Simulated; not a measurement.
**Structural relaxation of MgF2(100) slab (72 atoms)**

Wanted: the relaxed structure of MgF2(100) slab (72 atoms) and its electronic structure.

Calculated with an electronic-structure code; Kohn-Sham DFT, PBE, PAW (set soft_2), plane waves.

### Step 1. Set-up

The cell holds 72 atoms: 24 Mg and 48 F. Cell: a = 9.156 Å, b = 9.242 Å, c = 18.752 Å, α = 90.0°, β = 90.0°, γ = 90.0°. It derives from MgF2 (rutile). Rutile MgF2 (cell 4.621, 4.621, 3.052, 90, 90, 90), (100) slab of 2 repeat layers, 3 x 2 surface cells, 10 Å of vacuum; atoms within 2.77 Å of the bottom held; every coordinate displaced by a Gaussian of 0.07 Å. Vacuum lies along c.

Limits known from the start: The Brillouin zone is sampled at Γ only, in a cell whose shortest periodic width is 9 Å.

### Step 2. Single point at the start

A single point comes first, to see the forces before anything moves.

input.yaml

```yaml
crystal:
  lattice:
    - [9.156, 0.0, 0.0]
    - [0.0, 9.242, 0.0]
    - [0.0, 0.0, 18.75217]
  atoms:
    - { symbol: Mg, position: [0.00838, 0.49837, 0.31221] }
    - { symbol: Mg, position: [0.16977, 0.2557, 0.43635] }
    - { symbol: F, position: [0.00612, 0.34844, 0.38659] }
    - { symbol: F, position: [0.00577, 0.15218, 0.47898] }
    - { symbol: F, position: [0.16934, 0.09071, 0.35929] }
    - { symbol: F, position: [0.16111, 0.3941, 0.2686] }
    - { symbol: Mg, position: [0.00893, 0.49428, 0.55742] }
    - { symbol: Mg, position: [0.16497, 0.24141, 0.68469] }
    - { symbol: F, position: [0.0046, 0.34534, 0.6406] }
    - { symbol: F, position: [0.00063, 0.15843, 0.73525] }
    - { symbol: F, position: [0.16877, 0.09593, 0.60493] }
    - { symbol: F, position: [0.17539, 0.41977, 0.51515] }
    - { symbol: Mg, position: [0.32996, 0.502, 0.3159] }
    - { symbol: Mg, position: [0.50719, 0.24858, 0.43439] }
    - { symbol: F, position: [0.33098, 0.34874, 0.39058] }
    - { symbol: F, position: [0.33575, 0.1583, 0.48499] }
    - { symbol: F, position: [0.51207, 0.10226, 0.3618] }
    - { symbol: F, position: [0.50496, 0.40845, 0.27652] }
    - { symbol: Mg, position: [0.34747, 0.51244, 0.56249] }
    - { symbol: Mg, position: [0.51104, 0.25751, 0.67979] }
    - { symbol: F, position: [0.3367, 0.35606, 0.63736] }
    - { symbol: F, position: [0.33626, 0.14825, 0.73418] }
    - { symbol: F, position: [0.49501, 0.10735, 0.61501] }
    - { symbol: F, position: [0.4964, 0.39914, 0.51308] }
    - { symbol: Mg, position: [0.64654, 0.50614, 0.31781] }
    - { symbol: Mg, position: [0.83826, 0.2481, 0.44031] }
    - { symbol: F, position: [0.66542, 0.34793, 0.3841] }
    - { symbol: F, position: [0.67574, 0.15552, 0.49014] }
    - { symbol: F, position: [0.84768, 0.10206, 0.37063] }
    - { symbol: F, position: [0.82639, 0.40394, 0.25845] }
    - { symbol: Mg, position: [0.65824, 0.49578, 0.56376] }
    - { symbol: Mg, position: [0.82366, 0.24624, 0.6865] }
    - { symbol: F, position: [0.65841, 0.35029, 0.63346] }
    - { symbol: F, position: [0.66759, 0.15087, 0.72748] }
    - { symbol: F, position: [0.82879, 0.10159, 0.61198] }
    - { symbol: F, position: [0.82033, 0.40527, 0.5184] }
    - { symbol: Mg, position: [0.99961, 0.98328, 0.32053] }
    - { symbol: Mg, position: [0.15773, 0.75239, 0.43771] }
    - { symbol: F, position: [0.99793, 0.84887, 0.39653] }
    - { symbol: F, position: [0.00884, 0.65655, 0.48338] }
    - { symbol: F, position: [0.16415, 0.60348, 0.36463] }
    - { symbol: F, position: [0.16721, 0.90186, 0.26609] }
    - { symbol: Mg, position: [0.98766, 0.9935, 0.56292] }
    - { symbol: Mg, position: [0.16432, 0.74103, 0.68143] }
    - { symbol: F, position: [0.00621, 0.82724, 0.63775] }
    - { symbol: F, position: [0.0032, 0.65058, 0.73588] }
    - { symbol: F, position: [0.17177, 0.59367, 0.60553] }
    - { symbol: F, position: [0.14333, 0.88715, 0.51067] }
    - { symbol: Mg, position: [0.33249, 0.00737, 0.31896] }
    - { symbol: Mg, position: [0.49278, 0.7421, 0.43624] }
    - { symbol: F, position: [0.33852, 0.84131, 0.39746] }
    - { symbol: F, position: [0.33761, 0.65614, 0.48481] }
    - { symbol: F, position: [0.5015, 0.58798, 0.36119] }
    - { symbol: F, position: [0.49971, 0.9111, 0.26541] }
    - { symbol: Mg, position: [0.34178, 0.98151, 0.56138] }
    - { symbol: Mg, position: [0.51552, 0.74431, 0.68541] }
    - { symbol: F, position: [0.33843, 0.85825, 0.63444] }
    - { symbol: F, position: [0.33235, 0.64909, 0.74069] }
    - { symbol: F, position: [0.50126, 0.60295, 0.605] }
    - { symbol: F, position: [0.49453, 0.90554, 0.51178] }
    - { symbol: Mg, position: [0.66159, 0.99888, 0.31655] }
    - { symbol: Mg, position: [0.83366, 0.74866, 0.43599] }
    - { symbol: F, position: [0.67023, 0.85841, 0.39504] }
    - { symbol: F, position: [0.67526, 0.65203, 0.49133] }
    - { symbol: F, position: [0.8425, 0.60365, 0.36199] }
    - { symbol: F, position: [0.84891, 0.90018, 0.26559] }
    - { symbol: Mg, position: [0.67087, 0.98479, 0.5643] }
    - { symbol: Mg, position: [0.84649, 0.75727, 0.6877] }
    - { symbol: F, position: [0.68414, 0.85812, 0.64417] }
    - { symbol: F, position: [0.67169, 0.65176, 0.72601] }
    - { symbol: F, position: [0.82587, 0.59418, 0.60776] }
    - { symbol: F, position: [0.83634, 0.89737, 0.51562] }
kpoints:
  mp_grid: { grid: [1, 1, 1] }
hamiltonian:
  xc: pbe
scf:
  occupations: { method: fixed }
output:
  forces: true
  populations: true
  dos:
    method: { smearing: { sigma: 0.08 } }
    de: 0.1
    projected: { site_lists: { F: [F], Mg: [Mg] } }
  eigenvalues: true
```

The run is started by

```bash
dft run input.yaml --threads 4 --pin off --max-ram 8192MiB --backend cpu --events-out ev --progress --plain --runs-dir out
```

Numbers of over 12 decimals in the logs are rounded to 6 here.

Log:

```text
Engine: dft, aarch64-unknown-linux-gnu
Pseudopotentials: kind: paw
Pseudopotential: Mg, paw, valence charge 10, recommended cutoff 420 eV (normal), Mg.paw
Pseudopotential: F, paw, valence charge 7, recommended cutoff 420 eV (normal), F.paw
[... 5 lines on functional and potentials left out ...]
Crystal: 72 atoms, lattice volume = 1586.804 Å³
Basis set: ecut = 420 eV, 31075 PW (Γ), exchange–correlation on 128×128×256 points (8 copies of the dense FFT grid, shifted against one another)
Bands: 360, of which v1, the nominal top of the filled ones, is band 288 counted from 1 (287 counted from 0)
Symmetry: 1 space group operations
Space group: P1 (ITA 1), of the structure as read, at distance tolerance 1.2e-4 Å
k-points: 1
[... 5 lines on functional and potentials left out ...]
Initial density: superposition of atomic densities (neutral atoms: chi_scale 0, normalization atom), corrected by the library's trained network
Initial wavefunctions: pseudopotential atomic-orbital guess
Functional: x = pbe(κ = 0.804, μ = 0.219515), c = pbe(β = 0.066725)
SCF iter   1: F=—  HF=-85078.538382 eV  |F-HF|=—  |Δ(HF+E_count)|=         —  Δρ=1.32e-3  dr2=2.88e-2  ethr=1.77e-3  ⟨swp⟩=5.0  Hψ=1181  notcnv=0  defer=70
preconditioner: auto → Resta (q_TF=auto, 2.304 Å⁻¹)  ε∞=2.1  [insulator: Δε(μ)=4.764 eV  Ē_g=17.692 eV  n_scr=344 (ndim 8)  ℏωp=18.3 eV  f_vac=0.492  ε∞_Penn≈2.1  vacuum switching on, ρ_ref=2.3e-2 e/Å³]
SCF iter   2: F=—  HF=-85078.569034 eV  |F-HF|=—  |Δ(HF+E_count)|=   3.07e-2  Δρ=8.72e-4  dr2=7.61e-3  ethr=4.99e-6  ⟨swp⟩=3.0  Hψ=821  notcnv=0  defer=70
SCF iter   3: F=—  HF=-85078.569347 eV  |F-HF|=—  |Δ(HF+E_count)|=   3.13e-4  Δρ=2.90e-4  dr2=1.47e-3  ethr=1.32e-6  ⟨swp⟩=2.0  Hψ=455  notcnv=0  defer=70
SCF iter   4: F=—  HF=-85078.570291 eV  |F-HF|=—  |Δ(HF+E_count)|=   9.45e-4  Δρ=1.38e-4  dr2=3.56e-4  ethr=2.55e-7  ⟨swp⟩=2.0  Hψ=446  notcnv=0  defer=70
SCF iter   5: F=—  HF=-85078.570697 eV  |F-HF|=—  |Δ(HF+E_count)|=   4.06e-4  Δρ=5.94e-5  dr2=4.82e-5  ethr=6.19e-8  ⟨swp⟩=2.0  Hψ=446  notcnv=0  defer=70
SCF iter   6: F=—  HF=-85078.571725 eV  |F-HF|=—  |Δ(HF+E_count)|=   1.03e-3  Δρ=1.98e-5  dr2=4.85e-6  ethr=8.37e-9  ⟨swp⟩=3.0  Hψ=595  notcnv=0  defer=70
SCF iter   7: F=—  HF=-85078.571725 eV  |F-HF|=—  |Δ(HF+E_count)|=   1.88e-8  Δρ=1.08e-5  dr2=1.08e-6  ethr=8.42e-10  ⟨swp⟩=2.0  Hψ=489  notcnv=0  defer=70
SCF iter   8: F=-85078.571725 eV  HF=-85078.571725 eV  |F-HF|=4.02e-8  |Δ(HF+E_count)|=   2.34e-7  Δρ=2.57e-6  dr2=6.97e-8  ethr=1.74e-11  ⟨swp⟩=23.0  Hψ=2477  notcnv=0
SCF 1 converged in 8 iterations: F = -85078.571725 eV  dr2 = 6.97e-8
  greatest PAW one-centre occupation: 1.000 electrons in one spin orbital (limit 2), on the Mg atom at site 37 (counted from 0), in its partial waves of l = 0
SCF converged after 8 iterations
Free energy (F): -85078.571725 eV
Harris-Foulkes:  -85078.571725 eV  (|F-HF|=4.02e-8)
Internal energy: -85078.571725 eV  (E = F + TS)
E sigma→0 (E₀):  -85078.571725 eV
Fermi energy:    -1.984961 eV
--- Per-component energies (eV) ---
  E_band       = -13212.780050
  E_kinetic    = 11835.708099
  E_local      = -348703.822617  (includes V_loc(G=0)·N_el)
  E_nonlocal   = 5806.291592
  E_hartree    = 163774.580635
  E_xc         = -4565.054038
  E_vxc        = -5856.903027  (∫ρ·V_xc dr)
  E_paw        = -16650.518138  (= ΣΔE_a)
  E_vpaw       = -3843.324898  (= ΣTr[D̂ρ^β])
  E_aug_tail   = 0.099629  (compensation charges beyond the density's cutoff)
  E_ewald      = 103424.143114
  E_smearing   = -0.000000  (= −TS)
  E_closure    = 0.000000  (closes the sum)
  Σ components = -85078.571725   (vs F -85078.571725, Δ=0.00e0)
--- Forces (eV/Å), atoms counted from 1 ---
  atom   1  Mg    -1.84255127    -1.16917848    -0.37686722
  atom   2  Mg    -0.01682534    -0.15382219     0.41601015
  atom   3  F     -0.28784584     0.20359859     0.48487549
  atom   4  F      0.14739738    -0.38428783     1.24799999
  atom   5  F     -0.35371617     1.16355627     0.69183244
  atom   6  F      0.97460116     0.98970394    -0.08470197
  atom   7  Mg    -1.46877736     0.60437022     0.82628527
  atom   8  Mg     1.01422722    -0.99735676     0.26273278
  atom   9  F     -0.51311576     0.68089123    -0.38346539
  atom  10  F     -0.47150932     0.31357592    -0.05305106
  atom  11  F     -0.38824345    -0.35099861    -0.06355044
  atom  12  F      0.31905831    -1.50355870    -1.33948416
  atom  13  Mg    -0.53864012    -1.62942636    -0.33233800
  atom  14  Mg    -0.29194089     0.45467414     0.97509451
[...]
atom  71  F      0.73142058     0.51581544     0.50283971
  atom  72  F     -0.63033235    -0.28458144    -0.18500563
  max |Σ_I F_I| component: 2.63e-4 eV/Å
--- Band table (eV) ---
  k-point 0: bands = ["-75.2865", "-75.2181", "-75.1409", "-75.1230", [... 344 levels ...], "9.9043", "9.9795", "10.0216", "10.2600", "10.3317", "10.3886", "10.4435", "10.5180", "10.5223", "10.5961", "10.6248", "10.7107"]
--- Löwdin populations: 72 sites ---
  site symbol       q [e]
     0     Mg      8.3172
     1     Mg      8.3437
     2      F      7.7812
[...]
71      F      7.7807
  spilling = 0.004438 (of n_electrons = 576.000000)
```

Wall time 21 s (4 threads of Arm Neoverse V1, shared host); peak memory 1.8 GiB; 80 s of CPU time.

The run gave:

- free energy: -85078.5717 eV
- free energy per atom: -1181.6468 eV/atom
- SCF cycles: 8
- r.m.s. force component: 1.03 eV/Å
- longest force: 5.702 eV/Å
- Fermi energy: -1.985 eV
- gap (highest filled to lowest empty level): 4.9 eV
- spilling of the projection: 0.004438

The r.m.s. force component of 1.0 eV/Å sets the starting point.

Neighbours are counted within 2.58 Å (F-Mg).

Length of the force by element and coordination:

| element | coordination | atoms | mean length of the force (eV/Å) | spread | least | most |
| --- | --- | --- | --- | --- | --- | --- |
| F | all | 48 | 1.30 | 0.712 | 0.455 | 3.90 |
| F | 2 | 12 | 1.27 | 0.616 | 0.569 | 2.87 |
| F | 3 | 36 | 1.31 | 0.741 | 0.455 | 3.90 |
| Mg | all | 24 | 2.01 | 1.05 | 0.444 | 5.70 |
| Mg | 5 | 12 | 2.39 | 1.16 | 0.956 | 5.70 |
| Mg | 6 | 12 | 1.63 | 0.756 | 0.444 | 3.51 |

### Step 3. Relaxation

With the cell held, the atoms are moved downhill towards a nearby minimum.

input.yaml, the sections that differ from step 2:

```yaml
output:
  forces: true
relax:
  f_tol: 0.03
  max_steps: 200
  constraints:
    - { sites: [0, 2, 4, 5, 12, 14, 16, 17, 24, 26, 28, 29, 36, 38, 40, 41, 48, 50, 52, 53, 60, 62, 64, 65], fix: xyz }
# crystal, kpoints, hamiltonian, scf: as in step 2
```

Log:

```text
[...]
Crystal: 72 atoms, lattice volume = 1586.804 Å³
Basis set: ecut = 420 eV, 31075 PW (Γ), exchange–correlation on 128×128×256 points (8 copies of the dense FFT grid, shifted against one another)
Bands: 360, of which v1, the nominal top of the filled ones, is band 288 counted from 1 (287 counted from 0)
Symmetry: 1 space group operations
[...]
k-points: 1
[...]
SCF iter   1: F=—  HF=-85078.538786 eV  |F-HF|=—  |Δ(HF+E_count)|=         —  Δρ=1.33e-3  dr2=2.92e-2  ethr=1.77e-3  ⟨swp⟩=5.0  Hψ=1116  notcnv=0  defer=70
[...]
SCF iter   6: F=-85078.571722 eV  HF=-85078.571725 eV  |F-HF|=2.75e-6  |Δ(HF+E_count)|=   4.15e-5  Δρ=2.08e-5  dr2=5.50e-6  ethr=3.91e-9  ⟨swp⟩=5.0  Hψ=1099  notcnv=0
SCF 1 converged in 6 iterations: F = -85078.571722 eV  dr2 = 5.50e-6
[...]
relax step   1: F+E_penalty+E_count = -85078.57172237 eV  Δ(F+E_penalty+E_count) = +0.000e0 eV  max|allowed force component| = 2.919e0 eV/Å  Δτ_max = 0.0000 Å  (6 SCF iters, dr2 threshold 2.25e-5 eV, accepted)
[...]
relax step   2: F+E_penalty+E_count = -85081.30044927 eV  Δ(F+E_penalty+E_count) = -2.729e0 eV  max|allowed force component| = 1.885e0 eV/Å  Δτ_max = 0.1918 Å  (5 SCF iters, dr2 threshold 1.00e-4 eV, accepted)
[...]
relax step   3: F+E_penalty+E_count = -85083.27667000 eV  Δ(F+E_penalty+E_count) = -1.976e0 eV  max|allowed force component| = 4.367e-1 eV/Å  Δτ_max = 0.2000 Å  (5 SCF iters, dr2 threshold 1.00e-4 eV, accepted)
relax step   4: F+E_penalty+E_count = -85083.43292621 eV  Δ(F+E_penalty+E_count) = -1.563e-1 eV  max|allowed force component| = 5.136e-2 eV/Å  Δτ_max = 0.1448 Å  (6 SCF iters, dr2 threshold 1.19e-5 eV, accepted)
[...]
relax step   5: F+E_penalty+E_count = -85083.43486840 eV  Δ(F+E_penalty+E_count) = -1.942e-3 eV  max|allowed force component| = 1.374e-2 eV/Å  Δτ_max = 0.0138 Å  (7 SCF iters, accepted)
SCF converged after 7 iterations
Free energy (F): -85083.434868 eV
[...]
Internal energy: -85083.434868 eV  (E = F + TS)
E sigma→0 (E₀):  -85083.434868 eV
Fermi energy:    -1.891254 eV
[...]
--- Forces (eV/Å), atoms counted from 1 ---
  atom   1  Mg    -1.81576964    -1.00991791    -0.44359162
  atom   2  Mg     0.00016221    -0.00116329    -0.00835336
  atom   3  F     -0.13877743    -0.12690210     0.72768472
  atom   4  F     -0.00003440    -0.00209066     0.00510516
  atom   5  F     -0.48025559     1.25468883     0.95527071
  atom   6  F      0.95187622     0.97253581    -0.06482889
  atom   7  Mg    -0.00037915     0.00092317    -0.01185305
  atom   8  Mg    -0.00023166     0.00148826    -0.00956415
  atom   9  F      0.00008102    -0.00030841     0.00866501
  atom  10  F     -0.00034149    -0.00168195     0.00355877
  atom  11  F     -0.00062838     0.00233975     0.00674453
  atom  12  F     -0.00027265     0.00288040     0.00687006
  atom  13  Mg    -0.40452493    -1.45509599    -0.32049842
  atom  14  Mg     0.00012188     0.00053139    -0.00872635
[...]
atom  71  F      0.00076741     0.00356992     0.00619213
  atom  72  F     -0.00064830     0.00176242     0.00573875
  max |Σ_I F_I| component: 1.21e-4 eV/Å
--- Relaxed structure (5 steps of the walk, 5 accepted, 0 SCFs on fresh bases) ---
  F+E_penalty+E_count = -85083.43486840 eV   max|allowed force component| = 1.374e-2 eV/Å
  atoms:
    - { symbol: Mg, position: [0.00838, 0.49837, 0.312210] }
    - { symbol: Mg, position: [0.166447, 0.249128, 0.438954] }
    - { symbol: F, position: [0.00612, 0.348440, 0.386590] }
    - { symbol: F, position: [0.0030139, 0.153510, 0.490405] }
[...]
- { symbol: F, position: [0.834816, 0.898077, 0.521186] }
```

Elapsed: 47 s, on 4 threads; peak memory 1.6 GiB.

The steps of the relaxation:

| step | energy less that of the first step (eV) | largest force component, free atoms (eV/Å) |
| --- | --- | --- |
| 1 | 0.0000 | 2.9190 |
| 2 | -2.7287 | 1.8855 |
| 3 | -4.7049 | 0.4367 |
| 4 | -4.8612 | 0.0514 |
| 5 | -4.8631 | 0.0137 |

The atoms that moved most (Å):

| atom | dx | dy | dz | length |
| --- | --- | --- | --- | --- |
| F70 | -0.025 | 0.270 | 0.415 | 0.496 |
| F34 | 0.012 | 0.258 | 0.410 | 0.485 |
| F45 | -0.033 | 0.336 | 0.224 | 0.405 |
| F22 | -0.005 | 0.270 | 0.279 | 0.388 |
| F46 | -0.012 | 0.280 | 0.231 | 0.363 |
| Mg20 | -0.080 | -0.138 | 0.316 | 0.354 |
| F33 | 0.097 | 0.099 | 0.320 | 0.349 |
| F58 | 0.032 | 0.299 | 0.145 | 0.334 |

The relaxation changed the energy by -67.5 meV/atom, and atoms moved by 0.20 Å r.m.s., 0.50 Å at most.

### Step 4. Structure statistics after relaxation

Bonds before and after, by the cutoffs listed below:

| pair | bonds before | bonds after | mean before (Å) | mean after (Å) | spread before (Å) | spread after (Å) |
| --- | --- | --- | --- | --- | --- | --- |
| F-Mg | 132 | 132 | 1.992 | 2.001 | 0.102 | 0.068 |

Normalised to the volume that the atoms fill. g(r), total and by pair (bins of 0.2 Å):

| r (Å) | total | F-F | F-Mg | Mg-Mg |
| --- | --- | --- | --- | --- |
| 1.70 | 0.10 | 0.00 | 0.21 | 0.00 |
| 1.90 | 1.92 | 0.00 | 4.32 | 0.00 |
| 2.10 | 2.72 | 0.00 | 6.11 | 0.00 |
| 2.30 | 0.09 | 0.06 | 0.13 | 0.00 |
| 2.50 | 0.27 | 0.61 | 0.00 | 0.00 |
| 2.70 | 0.88 | 1.98 | 0.00 | 0.00 |
| 2.90 | 1.89 | 4.17 | 0.00 | 0.31 |
| 3.10 | 1.14 | 1.82 | 0.00 | 2.94 |
| 3.30 | 0.27 | 0.51 | 0.06 | 0.12 |
| 3.50 | 0.75 | 0.45 | 1.08 | 0.63 |
| 3.70 | 1.83 | 0.05 | 2.44 | 6.46 |
| 3.90 | 0.40 | 0.57 | 0.34 | 0.00 |
| 4.10 | 0.91 | 0.66 | 1.39 | 0.00 |
| 4.30 | 0.41 | 0.05 | 0.87 | 0.00 |
| 4.50 | 0.72 | 0.82 | 0.63 | 0.69 |
| 4.70 | 2.08 | 1.20 | 3.18 | 1.25 |
| 4.90 | 0.61 | 0.89 | 0.42 | 0.22 |
| 5.10 | 1.09 | 2.46 | 0.00 | 0.00 |
| 5.30 | 0.34 | 0.73 | 0.03 | 0.05 |
| 5.50 | 1.23 | 0.95 | 1.22 | 2.40 |
| 5.70 | 0.93 | 0.82 | 0.39 | 3.52 |
| 5.90 | 0.88 | 0.36 | 1.59 | 0.08 |
| 6.10 | 0.80 | 0.65 | 0.98 | 0.74 |
| 6.30 | 0.12 | 0.05 | 0.21 | 0.07 |
| 6.50 | 0.57 | 0.70 | 0.54 | 0.21 |
| 6.70 | 0.67 | 1.22 | 0.16 | 0.50 |
| 6.90 | 0.71 | 0.37 | 1.23 | 0.00 |
| 7.10 | 1.21 | 1.02 | 1.67 | 0.13 |

Bonds by pair of elements; cutoffs follow the first minimum of g(r), held within bounds set by covalent radii, and pairs that aren't listed don't count as bonded:

| pair A-B | cutoff (Å) | bonds | mean length (Å) | spread (Å) | shortest (Å) | B about A | A about B |
| --- | --- | --- | --- | --- | --- | --- | --- |
| F-Mg | 2.58 | 132 | 2.00 | 0.068 | 1.73 | 2.75 | 5.5 |

How many atoms have how many bonded neighbours:

| element | mean | 2 | 3 | 5 | 6 |
| --- | --- | --- | --- | --- | --- |
| F | 2.75 | 12 | 36 | 0 | 0 |
| Mg | 5.5 | 0 | 0 | 12 | 12 |

Bond angles (no mean is given where the spread exceeds 20°):

| angle | count | mean (°) | spread (°) |
| --- | --- | --- | --- |
| F-Mg-F | 300 | - | - |
| Mg-F-Mg | 120 | 118 | 15.4 |

Bond length by coordination (bonds to H left out):

| element | coordination | atoms | mean bond length (Å) |
| --- | --- | --- | --- |
| F | 2 | 12 | 1.96 |
| F | 3 | 36 | 2.01 |
| Mg | 5 | 12 | 1.99 |
| Mg | 6 | 12 | 2.01 |

First main peaks of g(r), for some of the pairs, lie near 2.88 Å (F-F) and 2.00 Å (F-Mg). With the cutoffs above, 75 % of F atoms have 3 and 50 % of Mg atoms have 5 and as many 6 bonded neighbours. Bonds at F atoms with 2 neighbours average 1.96 Å, against 2.01 Å at those with 3.

(Continued in part 2 of 2.)

[Logs are printed without paths, hosts, clocks, repeated set-up lines and the standing remarks that a program may print on its own settings, such as how far it seeks lower states.]

[Hosts, paths, dates, database ids (printed as entryN), source tags and the programs' standing remarks are cut or masked in the printed files.]
